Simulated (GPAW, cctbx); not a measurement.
## How far are the atoms of NaAlCu2F6 from free atoms?

Aim: compute the bonding part of the density of NaAlCu2F6, find which reflections carry it, and see how it biases an ordinary refinement.

The cell comes from substitution in a known structure type and wasn't matched to any measured phase. All numbers below are calculated.

**1. Relax the structure**

The density hangs on the geometry, so cell and atoms are relaxed first, with the symmetry held. The cutoff is set higher than for the density because stress converges slowly with plane waves.

Settings: GPAW 26.7.0, PBE, 900 eV, 4×4×4 k-points, Fermi–Dirac width 0.05 eV, BFGS to 0.03 eV/Å.

```text
cell
1.0
     0.000000000    3.694500000    3.694500000
     3.694500000    0.000000000    3.694500000
     3.694500000    3.694500000    0.000000000
Cu Al Na F
2 1 1 6
Direct
0.750000000 0.750000000 0.750000000
0.250000000 0.250000000 0.250000000
0.000000000 0.000000000 0.000000000
0.500000000 0.500000000 0.500000000
0.783100000 0.783100000 0.216900000
0.216900000 0.216900000 0.783100000
0.783100000 0.216900000 0.783100000
0.216900000 0.783100000 0.783100000
0.216900000 0.783100000 0.216900000
0.783100000 0.216900000 0.216900000
```

```console
$ OMP_NUM_THREADS=1 mpirun -n 4 gpaw python run.py > gpaw.log
```

```text
BFGS:    0      -40.479879        6.908071
BFGS:    1      -43.148851        1.661097
BFGS:    2      -43.462139        1.202843
BFGS:    3      -43.577649        1.049694
...
BFGS:    7      -44.555728        0.737000
BFGS:    8      -44.633897        0.240230
BFGS:    9      -44.640028        0.021903
cell  5.5839 5.5839 5.5839  60.00 60.00 60.00
volume 123.109 A^3, largest force 0.020 eV/A, largest stress 0.23 GPa
```

The cell moved far, while the k-mesh and basis were chosen for the start, so the final shape may be somewhat biased.

After 9 steps the volume has changed by +22.1 % and the energy by -4.160 eV; the largest stress left is 0.23 GPa. It took 2.8 min on 4 cores of Arm Neoverse V2 (shared host), peak memory 1.5 GiB.

Relaxed structure: Fm-3m (no. 225), a = 7.8968 Å, b = 7.8968 Å, c = 7.8968 Å, α = 90.00°, β = 90.00°, γ = 90.00°.

| atom | mult. | x | y | z |
| --- | --- | --- | --- | --- |
| Cu1 | 8 | 1/4 | 1/4 | 3/4 |
| Al1 | 4 | 0 | 0 | 0 |
| Na1 | 4 | 1/2 | 0 | 0 |
| F1 | 24 | 0 | 0 | 0.7702 |

**2. The all-electron density**

X-rays see the whole electron density, so the PAW density is rebuilt with its core regions. Subtracting spherical free atoms from the same code cancels the cores and leaves the deformation density Δρ, the part due to bonding.

Settings: PBE, 550 eV, 4×4×4 k-points, Fermi–Dirac width 0.05 eV; primitive cell of 10 atoms.

```console
$ OMP_NUM_THREADS=1 mpirun -n 4 gpaw python run.py > gpaw.log
```

```text
|iter:   1|       0s |  -48.864688 | -0.17 |       |
|iter:   2|       1s |  -47.346676 | -1.52 | -1.07 |
|iter:   3|       2s |  -44.111603 | -0.53 | -1.13 |
...
|iter:   8|       5s |  -43.986837c| -5.36 | -3.20 |
|iter:   9|       6s |  -43.986842c| -6.61 | -4.09c|
|iter:  10|       6s |  -43.986844c| -7.91c| -4.64c|
```

```text
grid (64, 64, 64)  electrons 136.000  moved by bonding 2.001 e
deformation density beyond 0.5 A of the nuclei: max 0.290, min -0.101 e/A^3
atom        x       y       z   Voronoi charge  moment
Cu1    0.7500  0.7500  0.7500      0.459       0.00
Cu2    0.2500  0.2500  0.2500      0.459       0.00
Al3    0.0000  0.0000  0.0000      0.292       0.00
Na4    0.5000  0.5000  0.5000      0.114       0.00
F 5    0.7702  0.7702  0.2298     -0.221       0.00
F 6    0.2298  0.2298  0.7702     -0.221       0.00
F 7    0.7702  0.2298  0.7702     -0.221       0.00
F 8    0.2298  0.7702  0.7702     -0.221       0.00
F 9    0.2298  0.7702  0.2298     -0.221       0.00
F 10   0.7702  0.2298  0.2298     -0.221       0.00
mean inner potential of superposed free atoms 12.866 V
total magnetic moment 0.000 muB
```

Deformation density in a plane through the shortest contact of the Al atom at the origin, in 0.01 e/Å³ (clipped at ±99); x from -1.6 to 3.4 Å, y from 2.4 down to -2.4 Å:

```text
 -1  -1   1   4  12  13   9   3   0  -1  -1  -1  -1  -1   2  12
 -1  -1   3  12   .   .   .   6   1  -1  -2  -2  -1   0   3  11
 -1  -1   2  10   .   .   5   5   0  -1  -1  -1  -1  -1   2   7
 -1  -2  -1   4  21  27  13   1  -2  -1   0   0  -1  -1  -1   1
  4   1  -4  -5   1   3  -2  -5  -1   3   4   4   2   0  -2  -2
  4  17   3  -7  -3   .  -6  -4   8  16   .  10   9   2  -1  -1
  .  26  11  -2   .   .   .   1  20   .   .   .  13   3  -1   0
  4  16   3  -7  -3   .  -6  -4   8  15   .  10   8   2  -1  -1
  4   1  -4  -5   0   3  -2  -5  -1   2   4   4   2   0  -2  -2
 -1  -2  -1   5  21  27  13   2  -2  -1   0   0  -1  -1  -1   1
 -1  -1   2  11   .   .   5   5   0  -1  -1  -1  -1  -1   2   6
 -1  -1   3  11   .   .   .   6   1  -1  -2  -2  -1   0   3  12
 -1  -1   1   4  11  13   8   3   0  -1  -1  -1  -1  -1   2  11
```

Atoms in or within 0.15 Å of the plane: Al (0.0, 0.0), F (1.8, 0.0), F (0.0, -1.8), F (0.0, 1.8) Å. Dots mark points within about 0.45 Å of a nucleus; large values next to them are atomic features.

F gains most (-0.22 e) and Cu loses most (+0.46 e); F is the most electronegative element, but the order of the others doesn't follow electronegativity. Such charges fall far short of formal ones, since overlapping free atoms already put density on their neighbours. Along the shortest contact from the Al atom at the map's origin, Al–F at 1.81 Å, Δρ is +0.09 e/Å³ at the midpoint and highest, +0.28, 1.21 Å from Al (points within 0.5 Å of a nucleus left out): the build-up leans to one atom, as in a polar bond or on the flank of an anion. At the midpoints of other shortest contacts it is +0.01 (Na–F, 2.13 Å), -0.04 (F–F, 2.57 Å) and -0.02 (Cu–F, 2.80 Å) e/Å³. Point values carry grid noise of about 0.01 e/Å³. The run needed 10 iterations, 14 s.

**3. Structure factors**

The Fourier components of Δρ, added to those of the free atoms, give the static X-ray structure factors; the Mott–Bethe relation turns them into the Fourier components V of the potential that fast electrons feel.

```text
static structure factors of the conventional cell: F in electrons, V (Mott-Bethe) in volts
   h  k  l      d  |F| table  |F| free   |F| DFT   change   |V| free  |V| DFT  change %
   1  1  1  4.5592    30.337    30.306    30.318    0.011     0.972    0.969     -0.2
   0  2  0  3.9484    64.372    64.029    60.998   -3.031     0.339    0.101    -70.1
   0  2  2  2.7919   214.029   213.330   210.967   -2.363     3.430    3.602      5.0
   1  3  1  2.3810     2.962     2.763     3.080    0.318     0.118    0.135     14.2
   2  2  2  2.2796   262.914   260.768   265.495    4.727     4.078    3.850     -5.6
   0  4  0  1.9742   369.873   367.505   371.425    3.920     6.074    5.931     -2.3
   1  3  3  1.8117    23.119    22.860    23.628    0.768     0.413    0.390     -5.7
   0  4  2  1.7658    64.568    63.795    63.481   -0.314     0.202    0.211      4.5
   2  4  2  1.6119   172.385   171.336   171.295   -0.042     1.940    1.941      0.1
   3  3  3  1.5197    36.951    36.754    37.698    0.943     0.763    0.742     -2.7
   1  5  1  1.5197    35.723    35.650    36.168    0.518     0.714    0.703     -1.6
   0  4  4  1.3960   289.287   288.238   289.135    0.896     4.310    4.294     -0.4
   1  5  3  1.3348    16.203    16.190    16.116   -0.073     0.279    0.281      0.4
   2  4  4  1.3161    61.366    61.098    61.686    0.588     0.302    0.293     -3.1
```

The largest X-ray change is +4.73 e on 222, 1.8 % of |F|. For electrons V goes as (Z − F)/g², so a change of F counts against Z − F, which is small at low angle and wherever the atoms' terms cancel: |V| of 020 moves by -70.1 % (0.34 to 0.10 V) against -4.7 % in |F|. These compare absolute values; so weak a component may also change sign. The tabulated Hartree–Fock atoms differ from the free DFT atoms by up to 2.37 e, so the choice of reference atom matters too.

**4. Which functional?**

The same geometry is run with other functionals, to see whether the bonding signal is larger than the spread between approximations. Free atoms are LDA for LDA and PBE otherwise; meta-GGAs and hybrids keep PBE cores. Any other changed setting is in the row's label.

| run | ΔF 222 (e) | ΔF 040 (e) | ΔF 020 (e) | q(F) (e) | moved (e) | time |
| --- | --- | --- | --- | --- | --- | --- |
| PBE | +4.727 | +3.920 | -3.031 | -0.221 | 2.001 | 14 s |
| LDA | +4.195 | +3.400 | -2.987 | -0.215 | 1.843 | 13 s |
| r2SCAN | +5.392 | +4.546 | -3.059 | -0.236 | 2.243 | 28 s |

At the base's settings ΔF(222) spans +4.195 to +5.392 e, a spread of 25 % of the PBE value; over the three listed reflections the spread is at most 29 %, so the sign holds and the size hangs on the functional. The run marked unsound (too few SCF iterations) gave no density. Times are from shared hosts.

**5. What a spherical-atom refinement makes of it**

Routine crystallography fits spherical atoms. To see the bias, intensities are simulated from tabulated atoms plus the DFT change ΔF, so that bonding alone can misfit (7990 reflections of the full sphere, merged to the counts below, to 0.4 Å, 1 % proportional noise plus counting noise, assumed isotropic U as listed, Δρ smeared by the mean U) and refined with cctbx over different ranges.

```csv
range,data,R1,GooF,U Cu1 (true 0.0043),U Al1 (true 0.0056),U Na1 (true 0.0059),U F1 (true 0.0062),largest shift (Å),"Δρ max, min (e/Å³)"
all data,248,0.0052,1.44,0.0043,0.0056,0.0059,0.0062,0.0006,"0.26, -0.21"
"low resolution, d > 0.84",39,0.0066,3.03,0.0043,0.0056,0.0062,0.0063,0.0005,"0.20, -0.11"
"high order, d < 0.75",196,0.0044,0.96,0.0043,0.0056,0.0059,0.0061,0.0006,"0.08, -0.13"
"occupancies free, d > 0.7",58,0.0046,2.02,0.0043,0.0054,0.0062,0.0071,0.0008,"0.14, -0.09"
```

With all data GooF is 1.44, so the misfit of spherical atoms stands above the noise; the top residual peak lies 0.66 Å from F and 1.15 Å from Al. No U is off by more than 3 s.u. at low resolution. With Cu1 held at 1 and the scale free, the other occupancies refine to Al1 0.995(0.005), Na1 1.004(0.005) and F1 1.020(0.004), on sites that are all full: they absorb part of the misfit, and only ratios to the fixed site mean anything.

**6. Answer**

Bonding moves 2.00 e in the primitive cell of NaAlCu2F6 and changes the structure factors of the conventional cell in the table above by at most 4.73 e (222, 1.8 %), and among reflections above 2 % of the strongest by up to 4.7 % (020). The shortest bond, Al–F, has Δρ = +0.09 e/Å³ at its midpoint, on a slope that rises towards one atom. At the base's settings ΔF(222) spans +4.195 to +5.392 e, a spread of 25 % of the PBE value; over the three listed reflections the spread is at most 29 %, so the sign holds and the size hangs on the functional. With all data GooF is 1.44, so the misfit of spherical atoms stands above the noise. Limits: static density, frozen cores, no spin–orbit coupling; no Hubbard U on Cu.

[Outputs are excerpts: Python notices, other lines and further rows are left out; steps that failed or that the build refused (PBEsol, TPSS) are not shown.]

[Logs are printed without paths, hosts, clocks, repeated set-up lines and the standing remarks that a program may print on its own settings, such as how far it seeks lower states.]
